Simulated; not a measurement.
# 3-layer 1T-SnSSe (AA) in a perpendicular field, part 2 of 4

Aim: how the 3-layer 1T-SnSSe (AA) screens a field along its normal, and what the field does to its bands. A positive field points along +c.

Plane-wave DFT, PBE-D3(BJ), built-in PAW.

So far. Step 2 (Relaxation): The lattice constant a goes from 3.785 to 3.751 Å.

## 3. Atoms held, field 0

A sawtooth potential applies the field, turning back in the middle of the vacuum. With the dipole correction the typed value is the field outside the slab. The induced dipole is small, so the SCF threshold is tight.

The cell differs from the one that the last finished run ended in (c 55.444 → 32.902 Å).

input.yaml reads:

```yaml
crystal:
  lattice:
    - [3.7513697014, 0.0, 0.0]
    - [-1.8756848507, 3.2487814604, 0.0]
    - [0.0, 0.0, 32.9016674679]
  atoms:
    - { symbol: Se, position: [0.6666666667, 0.3333333333, 0.2735423671] }
    - { symbol: Sn, position: [0.0, 0.0, 0.3227004118] }
    - { symbol: S, position: [0.3333333333, 0.6666666667, 0.3671019982] }
    - { symbol: Se, position: [0.6666666667, 0.3333333333, 0.4533154076] }
    - { symbol: Sn, position: [0.0, 0.0, 0.5023736888] }
    - { symbol: S, position: [0.3333333333, 0.6666666667, 0.5467511213] }
    - { symbol: Se, position: [0.6666666667, 0.3333333333, 0.6329479699] }
    - { symbol: Sn, position: [0.0, 0.0, 0.6820603173] }
    - { symbol: S, position: [0.3333333333, 0.6666666667, 0.7264576329] }
kpoints:
  mp_grid: { grid: [12, 12, 1] }
  band_path:
    path: [[0, 0, 0], [0.5, 0, 0], [0.33333333, 0.33333333, 0], [0, 0, 0]]
    npoints: 16
hamiltonian:
  xc: pbe
  dispersion: d3bj
scf:
  occupations: { method: fermi_dirac, width: 0.02585 }
  convergence: { dr2_threshold: 1.0e-10 }
efield:
  axis: 3
  dipole_correction: true
  ramp_position: 0.97
  ramp_width: 0.06
  amplitude: 0
output:
  dos: { projected: true, e_range: [-6, 5] }
  bader: true
  write_potential: true
  write_density: true
  volumetric_format: npy
  elf: true
```

The run is started by

```
dft run input.yaml --threads 4 --pin off --max-ram 6144MiB --backend cpu --events-out ev --progress --plain --runs-dir out
```

Numbers of over 12 decimals in the logs are rounded to 6 here.

Output:

```text
[...]
Crystal: 9 atoms, lattice volume = 400.985 Å³
Basis set: ecut = 420 eV, 7909 PW (Γ)
Bands: 65, of which v1, the nominal top of the filled ones, is band 54 counted from 1 (53 counted from 0)
Symmetry: 6 space group operations
[...]
k-points: 19 of 144 (time reversal used)
[...]
SCF iter   1: F=—  HF=-37191.849511 eV  |F-HF|=—  |Δ(HF+E_count)|=         —  Δρ=1.62e-3  dr2=5.34e-2  ethr=1.77e-3  p=-0.056 e·Å  D=-2.52e-2 V/Å  ΔV_dip=0.83 eV  dr2_dipole=8.88e-3  V_vac-E_F(+/−)=6.02/5.19 eV  ⟨swp⟩=8.5  Hψ=5261  notcnv=0  defer=9
efield: sawtooth ramp at fractional position 0.9700 (set: `efield.ramp_position`, or a place that a band, a saddle search or an elastic batch's reference lends), width 0.0600; the density the first Hamiltonian is built on has a dipole p = -0.056 e·Å; the dipole correction subtracts the counter field D = -2.52e-2 V/Å, which shifts the + side's vacuum level by +0.83 eV against the − side's; the planar-averaged density in the ramp window peaks in size at 6.2e-6 e/Å³
[...]
SCF iter   2: F=—  HF=-37191.853483 eV  |F-HF|=—  |Δ(HF+E_count)|=   3.97e-3  Δρ=1.69e-3  dr2=9.10e-2  ethr=4.94e-5  p=-0.008 e·Å  D=-3.47e-3 V/Å  ΔV_dip=0.11 eV  dr2_dipole=4.56e-2  V_vac-E_F(+/−)=5.79/5.67 eV  ⟨swp⟩=4.2  Hψ=2543  notcnv=0  defer=93
[...]
SCF iter  14: F=-37191.841524 eV  HF=-37191.841524 eV  |F-HF|=1.46e-11  |Δ(HF+E_count)|=  1.02e-10  Δρ=5.12e-8  dr2=4.56e-11  ethr=1.00e-12  p=-0.048 e·Å  D=-2.16e-2 V/Å  ΔV_dip=0.71 eV  dr2_dipole=2.44e-11  V_vac-E_F(+/−)=6.05/5.34 eV  ⟨swp⟩=10.2  Hψ=4049  notcnv=0
SCF 1 converged in 14 iterations: F = -37191.841524 eV  dr2 = 4.56e-11
[...]
NSCF: frozen V_eff on 49 k-points
efield: sawtooth ramp at fractional position 0.9700 (kept from the solve that this one continues, or follows in the run), width 0.0600; the density the first Hamiltonian is built on has a dipole p = -0.048 e·Å; the dipole correction subtracts the counter field D = -2.16e-2 V/Å, which shifts the + side's vacuum level by +0.71 eV against the − side's; the planar-averaged density in the ramp window peaks in size at 1.0e-6 e/Å³
WARN: The output density's exchange-correlation potential varies sharply where the density is thin. Do not read a vacuum level from v_tot or v_xc, or from such a field of the output density. On a cell that repeats whose density bears no net charge and no dipole along the vacuum's axis use v_es (v_loc + v_h of the components); under efield.dipole_correction with no amplitude use v_es + v_field, which holds any externa [...]
SCF converged after 14 iterations
Free energy (F): -37191.841524 eV
[...]
Internal energy: -37191.841524 eV  (E = F + TS)
E sigma→0 (E₀):  -37191.841524 eV
Entropy (-TS):   -0.000000 eV (-0.000 meV/atom)
Fermi energy:    1.697818 eV
Dipole field:    D = -0.021609 V/Å  (p = -0.047885 e·Å, saw-weighted, corrected)
Work function:   Φ+ = 6.0475 eV   Φ− = 5.3365 eV
Levels:          The Fermi level and band energies are counted from a zero that moves with the ramp; work functions are not
[...]
--- Band table (eV; the first three rows and the last of 19) ---
  k-point 0: bands = [... 50 lower, 1.1602, 1.1602, 1.3673, 1.3673, 2.5690, 3.1600, 3.6787, 4.3244, ... 7 higher]
  k-point 1: bands = [... 50 lower, 0.9971, 1.0902, 1.1493, 1.3633, 3.0165, 3.4160, 3.7519, 4.7505, ... 7 higher]
  k-point 2: bands = [... 50 lower, 0.9082, 1.0390, 1.0877, 1.3158, 3.2799, 3.5261, 3.7945, 5.0848, ... 7 higher]
  k-point 18: bands = [... 50 lower, 0.1699, 0.3130, 0.6811, 0.7992, 2.6854, 3.1671, 3.6544, 6.0861, ... 7 higher]
--- Bader charges: 9 sites ---
  site symbol  charge [e]  shift [e]
     0     Se     -0.6361     0.0010
     1     Sn      1.3954     0.0019
     2      S     -0.7740     0.0009
     3     Se     -0.6159     0.0010
     4     Sn      1.3897     0.0019
     5      S     -0.7729     0.0009
     6     Se     -0.6169     0.0010
     7     Sn      1.3986     0.0019
     8      S     -0.7680     0.0009
  estimated error of the sums over rays = 4.9e-4 e
```

The job ended after 35 s (4 threads of Intel Xeon Platinum 8488C (Sapphire Rapids), shared host; peak memory 1.5 GiB).

The column dr2 measures how far the density is from self-consistency, as an energy; F and HF (Harris–Foulkes) agree once it is small.

This step gave:

```yaml
dipole_along_the_normal: -0.04788 e·Å
gap_along_the_path: 0.6369 eV
smallest_direct_gap_along_the_path: 1.011 eV
step_between_the_vacuum_levels: 0.7110 eV
ionisation_energy_upper_face: 6.378 eV
electron_affinity_upper_face: 5.741 eV
ionisation_energy_lower_face: 5.667 eV
gap_the_smaller_of_path_and_mesh: 0.6369 eV
```

Running mean over a fixed 2.8 Å (it still follows the layers) of the planar mean; the ramp of the sawtooth is left out. Table of electron's electrostatic potential energy less the Fermi level by z:

| z (Å) | electron's electrostatic potential energy less the Fermi level (eV) |
| --- | --- |
| 3.5 | 5.34 |
| 4.0 | 5.34 |
| 4.5 | 5.34 |
| 5.0 | 5.33 |
| 5.5 | 5.33 |
| 6.0 | 5.29 |
| 6.5 | 5.14 |
| 7.0 | 4.50 |
| 7.5 | 3.20 |
| 8.0 | 1.68 |
| 8.5 | -0.0314 |
| 9.0 | -1.60 |
| 9.5 | -2.63 |
| 10.0 | -3.36 |
| 10.5 | -3.91 |
| 11.0 | -4.11 |
| 11.5 | -3.42 |
| 12.0 | -2.26 |
| 12.5 | -1.02 |
| 13.0 | 0.0966 |
| 13.5 | 0.715 |
| 14.0 | 0.770 |
| 14.5 | -0.330 |
| 15.0 | -1.68 |
| 15.5 | -2.63 |
| 16.0 | -3.31 |
| 16.5 | -3.82 |
| 17.0 | -3.90 |
| 17.5 | -3.04 |
| 18.0 | -1.88 |
| 18.5 | -0.604 |
| 19.0 | 0.420 |
| 19.5 | 0.968 |
| 20.0 | 0.854 |
| 20.5 | -0.397 |
| 21.0 | -1.67 |
| 21.5 | -2.57 |
| 22.0 | -3.21 |
| 22.5 | -3.67 |
| 23.0 | -3.60 |
| 23.5 | -2.58 |
| 24.0 | -1.35 |
| 24.5 | 0.299 |
| 25.0 | 2.29 |
| 25.5 | 4.22 |
| 26.0 | 5.55 |
| 26.5 | 5.94 |
| 27.0 | 6.03 |
| 27.5 | 6.04 |
| 28.0 | 6.05 |
| 28.5 | 6.05 |
| 29.0 | 6.05 |
| 29.5 | 6.05 |

The density of states has structure finer than the step of the table below, so its rows give means over 0.2 eV, whole bins alone (the curve runs from -6 to 2.3 eV). Peaks (eV: height): -1.75: 10.7, -1.56: 9.01, -1.42: 11.4, -1.31: 14.5, -1.04: 14.4, -0.87: 19.9, 1.47: 10.8.

The density of states by energy, zero at the Fermi level of the run, which the smearing sets inside the gap; means over each step:

| energy (eV) | density of states (states/eV a cell) |
| --- | --- |
| -5.8 | 0.759 |
| -5.6 | 0.565 |
| -5.4 | 0.0894 |
| -5.2 | 1.45 |
| -5.0 | 2.87 |
| -4.8 | 4.00 |
| -4.6 | 4.88 |
| -4.4 | 4.09 |
| -4.2 | 4.58 |
| -4.0 | 4.01 |
| -3.8 | 5.01 |
| -3.6 | 5.45 |
| -3.4 | 7.02 |
| -3.2 | 7.06 |
| -3.0 | 7.74 |
| -2.8 | 6.77 |
| -2.6 | 6.10 |
| -2.4 | 5.36 |
| -2.2 | 5.47 |
| -2.0 | 5.13 |
| -1.8 | 8.72 |
| -1.6 | 6.64 |
| -1.4 | 10.2 |
| -1.2 | 7.28 |
| -1.0 | 10.7 |
| -0.8 | 11.7 |
| -0.6 | 5.39 |
| -0.4 | 1.38 |
| -0.2 | 0 |
| 0.0 | 0 |
| 0.2 | 5.9e-4 |
| 0.4 | 0.503 |
| 0.6 | 1.21 |
| 0.8 | 2.02 |
| 1.0 | 4.42 |
| 1.2 | 4.28 |
| 1.4 | 5.67 |
| 1.6 | 5.10 |
| 1.8 | 4.62 |
| 2.0 | 2.31 |
| 2.2 | 0.173 |

Projected DOS per atom over height of the atomic layer and energy from the Fermi level. Layers: Se Sn S Se Sn S Se Sn S from below.

Ten even steps from '_' (0.00 states/eV) to '@' (2.65 states/eV), each cell a mean:
```
____________......
........::..::::::
::::::..::........
..::........__..__
__..______________
__________________
__________________
..____--__::**__::
++__--%%__**@@__##
##__++++__--==__++
**__++--__==::__==
--__--::__--..__--
::__::::..--::..==
::..--::..==--::==
--::==::::==::..--
::::--::..--::..::
....::....::......
....::......::::::
....::....::......
............______
__________________
__________________
```
Columns: height of the atomic layer (Å) from 9 to 23.9 (not evenly spaced); rows upwards: energy from the Fermi level (eV) from -5.96 to 2.23.

The electronic bands at the labelled points (eV, zero at the Fermi level of the run, which the smearing sets inside the gap):

| point | band 51 | band 52 | band 53 | band 54 | band 55 | band 56 | band 57 | band 58 |
| --- | --- | --- | --- | --- | --- | --- | --- | --- |
| Γ | -0.54 | -0.54 | -0.33 | -0.33 | 0.87 | 1.46 | 1.98 | 2.63 |
| halfway | -0.93 | -0.74 | -0.72 | -0.48 | 1.14 | 1.48 | 1.81 | 3.55 |
| M | -1.21 | -1.15 | -0.97 | -0.70 | 0.31 | 0.55 | 0.82 | 3.47 |
| halfway | -1.48 | -1.35 | -1.07 | -0.91 | 1.02 | 1.23 | 1.44 | 4.31 |
| K | -1.53 | -1.38 | -1.02 | -0.90 | 0.99 | 1.47 | 1.96 | 4.39 |
| halfway | -1.49 | -1.08 | -0.83 | -0.63 | 1.60 | 1.74 | 1.98 | 4.22 |
| Γ | -0.54 | -0.54 | -0.33 | -0.33 | 0.87 | 1.46 | 1.98 | 2.63 |

Valence density in the ca plane at fractional y = 0.000, with atoms of Sn within 0.2 Å of it. It is the smooth field of the valence electrons, not physical close to the nuclei.

Ten steps, logarithmic in the rise over the least value, from '0' (0 e/Å³) to '9' (14 e/Å³), each cell a mean:
```
00000000000000000000124898521000000011379863
00000000000000000001123565321000000011246642
00000000000000000011122232221100001112223322
00000000000000000112222111222210001222211112
00000000000000000122221111122211011222211112
00000000000000000112221111122211011222211112
00000000000000000011222222222110001122222222
00000000000000000001122444321100000111234432
00000000000000000000124687421000000011367753
00000000000000000000125899621000000011479973
```
Columns run along c (16.0 Å, from fractional 0.05 to 0.54 of the cell), rows up along a (3.8 Å). Atoms in or near the plane, at fractional coordinates: Sn at (0.32, 0.00), Sn at (0.50, 0.00).

Electrostatic potential energy in the ca plane at fractional y = 0.000, with atoms of Sn within 0.2 Å of it. With pseudopotentials it is smooth inside the atoms' cores, unlike the true potential.

Ten even steps from '0' (-16 eV) to '9' (7 eV), each cell a mean:
```
99999999999999987408980378999999740799037899
99999999999999988610201589999998862021158899
99999999999999888753235788999998876323578899
99999999999999877777777778999987777777777889
99999999999998766788888767899976677888877789
99999999999999766778777777899986677877777789
99999999999999877775556788999988777555678899
99999999999999988630003689999998874000368899
99999999999999987504740479999999850475047899
99999999999999987309991378999999731899127899
```
Columns run along c (16.0 Å, from fractional 0.10 to 0.59 of the cell; values clipped at the 3rd and 97th percentile), rows up along a (3.8 Å). Atoms in or near the plane, at fractional coordinates: Sn at (0.32, 0.00), Sn at (0.50, 0.00).

ELF in the ca plane at fractional y = 0.000, with atoms of Sn within 0.2 Å of it. It is the smooth field of the valence electrons, not physical close to the nuclei.

Values, 6 rows by 16 columns, each cell a mean:
```
0.00 0.00 0.00 0.00 0.00 0.01 0.05 0.21 0.16 0.17 0.16 0.02 0.05 0.22 0.14 0.19
0.00 0.00 0.00 0.00 0.00 0.08 0.37 0.50 0.30 0.31 0.46 0.12 0.30 0.50 0.29 0.32
0.00 0.00 0.00 0.00 0.01 0.23 0.67 0.68 0.31 0.38 0.70 0.25 0.51 0.67 0.28 0.41
0.00 0.00 0.00 0.00 0.01 0.19 0.61 0.66 0.32 0.37 0.66 0.22 0.48 0.65 0.29 0.40
0.00 0.00 0.00 0.00 0.00 0.04 0.23 0.39 0.26 0.27 0.33 0.08 0.19 0.39 0.26 0.28
0.00 0.00 0.00 0.00 0.00 0.00 0.03 0.18 0.12 0.14 0.13 0.01 0.03 0.19 0.10 0.16
```
Columns run along c (16.0 Å, from fractional 0.05 to 0.54 of the cell), rows up along a (3.8 Å). Atoms in or near the plane, at fractional coordinates: Sn at (0.32, 0.00), Sn at (0.50, 0.00).

The gap is 0.64 eV, with the valence edge 6.38 eV and the conduction edge 5.74 eV under the upper vacuum level.

## 4. Single point, field 0.03 V/Å

input.yaml: that of step 3 with these lines changed.

```diff
@@ -31,6 +31,4 @@
   ramp_width: 0.06
-  amplitude: 0
+  amplitude: 0.03
 output:
-  dos: { projected: true, e_range: [-6, 5] }
-  bader: true
   write_potential: true
@@ -38,2 +36 @@
   volumetric_format: npy
-  elf: true
```

Output:

```text
[...]
Crystal: 9 atoms, lattice volume = 400.985 Å³
Basis set: ecut = 420 eV, 7909 PW (Γ)
Bands: 65, of which v1, the nominal top of the filled ones, is band 54 counted from 1 (53 counted from 0)
Symmetry: 6 space group operations
[...]
k-points: 19 of 144 (time reversal used)
[...]
k-point 0: bands = [... 50 lower, 1.1570, 1.1570, 1.3833, 1.3833, 2.5588, 3.1606, 3.6856, 4.3030, ... 7 higher]
  k-point 1: bands = [... 50 lower, 0.9762, 1.0996, 1.1461, 1.3794, 3.0031, 3.4165, 3.7617, 4.7293, ... 7 higher]
  k-point 2: bands = [... 50 lower, 0.8891, 1.0436, 1.0842, 1.3314, 3.2637, 3.5243, 3.8092, 5.0658, ... 7 higher]
  k-point 18: bands = [... 50 lower, 0.1688, 0.3095, 0.6902, 0.8041, 2.6762, 3.1649, 3.6618, 6.0746, ... 7 higher]
[key lines of the parts left out:]
SCF converged after 17 iterations
Free energy (F): -37191.840561 eV
Fermi energy:    1.696954 eV
Dipole field:    D = -0.007382 V/Å  (p = -0.016358 e·Å, saw-weighted, corrected)
```

It took 22 s on 4 threads; peak memory 1.3 GiB; 85 s of CPU time.

The dipole is -0.0164 e·Å, 0.0315 e·Å from its value without field, and the gap 0.603 eV.

## 5. Atoms held, field -0.03 V/Å

input.yaml: that of step 4 with these lines changed.

```diff
@@ -31,3 +31,3 @@
   ramp_width: 0.06
-  amplitude: 0.03
+  amplitude: -0.03
 output:
```

Output:

```text
[...]
Crystal: 9 atoms, lattice volume = 400.985 Å³
Basis set: ecut = 420 eV, 7909 PW (Γ)
Bands: 65, of which v1, the nominal top of the filled ones, is band 54 counted from 1 (53 counted from 0)
Symmetry: 6 space group operations
[...]
k-points: 19 of 144 (time reversal used)
[...]
k-point 0: bands = [... 50 lower, 1.1635, 1.1635, 1.3512, 1.3512, 2.5786, 3.1594, 3.6721, 4.3457, ... 7 higher]
  k-point 1: bands = [... 50 lower, 1.0177, 1.0814, 1.1528, 1.3472, 3.0291, 3.4154, 3.7427, 4.7716, ... 7 higher]
  k-point 2: bands = [... 50 lower, 0.9266, 1.0348, 1.0915, 1.3003, 3.2954, 3.5279, 3.7804, 5.1033, ... 7 higher]
  k-point 18: bands = [... 50 lower, 0.1709, 0.3164, 0.6725, 0.7948, 2.6939, 3.1692, 3.6476, 6.0970, ... 7 higher]
[key lines of the parts left out:]
SCF converged after 16 iterations
Free energy (F): -37191.843433 eV
Fermi energy:    1.698581 eV
Dipole field:    D = -0.035823 V/Å  (p = -0.079384 e·Å, saw-weighted, corrected)
```

Wall time 22 s (4 threads); peak memory 1.3 GiB; 86 s of CPU time.

The dipole is -0.0794 e·Å, -0.0315 e·Å from its value without field, and the gap 0.671 eV.

## 6. Single point, field 0.15 V/Å

input.yaml: that of step 5 with these lines changed.

```diff
@@ -31,3 +31,3 @@
   ramp_width: 0.06
-  amplitude: -0.03
+  amplitude: 0.15
 output:
```

Output:

```text
[...]
Crystal: 9 atoms, lattice volume = 400.985 Å³
Basis set: ecut = 420 eV, 7909 PW (Γ)
Bands: 65, of which v1, the nominal top of the filled ones, is band 54 counted from 1 (53 counted from 0)
Symmetry: 6 space group operations
[...]
k-points: 19 of 144 (time reversal used)
[...]
k-point 0: bands = [... 50 lower, 1.1444, 1.1444, 1.4464, 1.4464, 2.5129, 3.1623, 3.7175, 4.2181, ... 7 higher]
  k-point 1: bands = [... 50 lower, 0.8912, 1.1339, 1.1400, 1.4429, 2.9441, 3.4171, 3.8061, 4.6443, ... 7 higher]
  k-point 2: bands = [... 50 lower, 0.8098, 1.0654, 1.0718, 1.3943, 3.1943, 3.5174, 3.8701, 4.9853, ... 7 higher]
  k-point 18: bands = [... 50 lower, 0.1639, 0.2947, 0.7312, 0.8294, 2.6334, 3.1556, 3.6964, 6.0233, ... 7 higher]
[key lines of the parts left out:]
SCF converged after 17 iterations
Free energy (F): -37191.846169 eV
Fermi energy:    1.692505 eV
Dipole field:    D = 0.049583 V/Å  (p = 0.109874 e·Å, saw-weighted, corrected)
```

Elapsed: 22 s, on 4 threads; peak memory 1.3 GiB.

The dipole is 0.110 e·Å, 0.158 e·Å from its value without field, and the gap 0.467 eV.

## 7. Single point, field 0.25 V/Å

input.yaml: that of step 6 with these lines changed.

```diff
@@ -31,3 +31,3 @@
   ramp_width: 0.06
-  amplitude: 0.15
+  amplitude: 0.25
 output:
```

Output:

```text
[...]
Crystal: 9 atoms, lattice volume = 400.985 Å³
Basis set: ecut = 420 eV, 7909 PW (Γ)
Bands: 65, of which v1, the nominal top of the filled ones, is band 54 counted from 1 (53 counted from 0)
Symmetry: 6 space group operations
[...]
k-points: 19 of 144 (time reversal used)
[...]
k-point 0: bands = [... 50 lower, 1.1338, 1.1338, 1.4966, 1.4966, 2.4698, 3.1626, 3.7474, 4.1486, ... 7 higher]
  k-point 1: bands = [... 50 lower, 0.8837, 1.1238, 1.1758, 1.4939, 2.8903, 3.4160, 3.8469, 4.5740, ... 7 higher]
  k-point 2: bands = [... 50 lower, 0.7425, 1.0621, 1.0868, 1.4454, 3.1337, 3.5114, 3.9215, 4.9139, ... 7 higher]
  k-point 18: bands = [... 50 lower, 0.1591, 0.2820, 0.7692, 0.8553, 2.5920, 3.1472, 3.7294, 5.9755, ... 7 higher]
[key lines of the parts left out:]
SCF converged after 17 iterations
Free energy (F): -37191.862428 eV
Fermi energy:    1.687702 eV
Dipole field:    D = 0.097192 V/Å  (p = 0.215376 e·Å, saw-weighted, corrected)
```

It took 22 s on 4 threads; peak memory 1.3 GiB.

The dipole is 0.215 e·Å, 0.263 e·Å from its value without field, and the gap 0.356 eV.

## 8. Single point, field -0.25 V/Å

input.yaml: that of step 7 with these lines changed.

```diff
@@ -31,4 +31,6 @@
   ramp_width: 0.06
-  amplitude: 0.25
+  amplitude: -0.25
 output:
+  dos: { projected: true, e_range: [-6, 5] }
+  bader: true
   write_potential: true
@@ -36 +38,2 @@
   volumetric_format: npy
+  elf: true
```

Output:

```text
[...]
Crystal: 9 atoms, lattice volume = 400.985 Å³
Basis set: ecut = 420 eV, 7909 PW (Γ)
Bands: 65, of which v1, the nominal top of the filled ones, is band 54 counted from 1 (53 counted from 0)
Symmetry: 6 space group operations
[...]
k-points: 19 of 144 (time reversal used)
[...]
--- Bader charges: 9 sites ---
  site symbol  charge [e]  shift [e]
     0     Se     -0.6202     0.0010
     1     Sn      1.3952     0.0019
     2      S     -0.7804     0.0009
     3     Se     -0.6090     0.0010
     4     Sn      1.3893     0.0019
     5      S     -0.7794     0.0009
     6     Se     -0.6101     0.0010
     7     Sn      1.3974     0.0019
     8      S     -0.7828     0.0009
  estimated error of the sums over rays = 5.1e-4 e
[key lines of the parts left out:]
SCF converged after 17 iterations
Free energy (F): -37191.886286 eV
Fermi energy:    1.705522 eV
Dipole field:    D = -0.139951 V/Å  (p = -0.310130 e·Å, saw-weighted, corrected)
```

Wall time 36 s (4 threads); peak memory 1.5 GiB.

The dipole is -0.310 e·Å, -0.262 e·Å from its value without field, and the gap 0.893 eV.

(Continued in part 3 of 4.)

[Logs are printed without paths, hosts, clocks, repeated set-up lines and the standing remarks that a program may print on its own settings, such as how far it seeks lower states.]

[Hosts, paths, dates, database ids (printed as entryN), source tags and the programs' standing remarks are cut or masked in the printed files.]

[Maps of the electrostatic potential energy from the program leave out the sawtooth potential of an applied field or a dipole correction, so their vacuum need not be flat; planar profiles and work functions include it.]

[The density of states shown here was stored with 400 of the rows of the run's finer table, so its peaks can read low, often by over a quarter, or be missed, and its means over a window can be off by a tenth or more.]
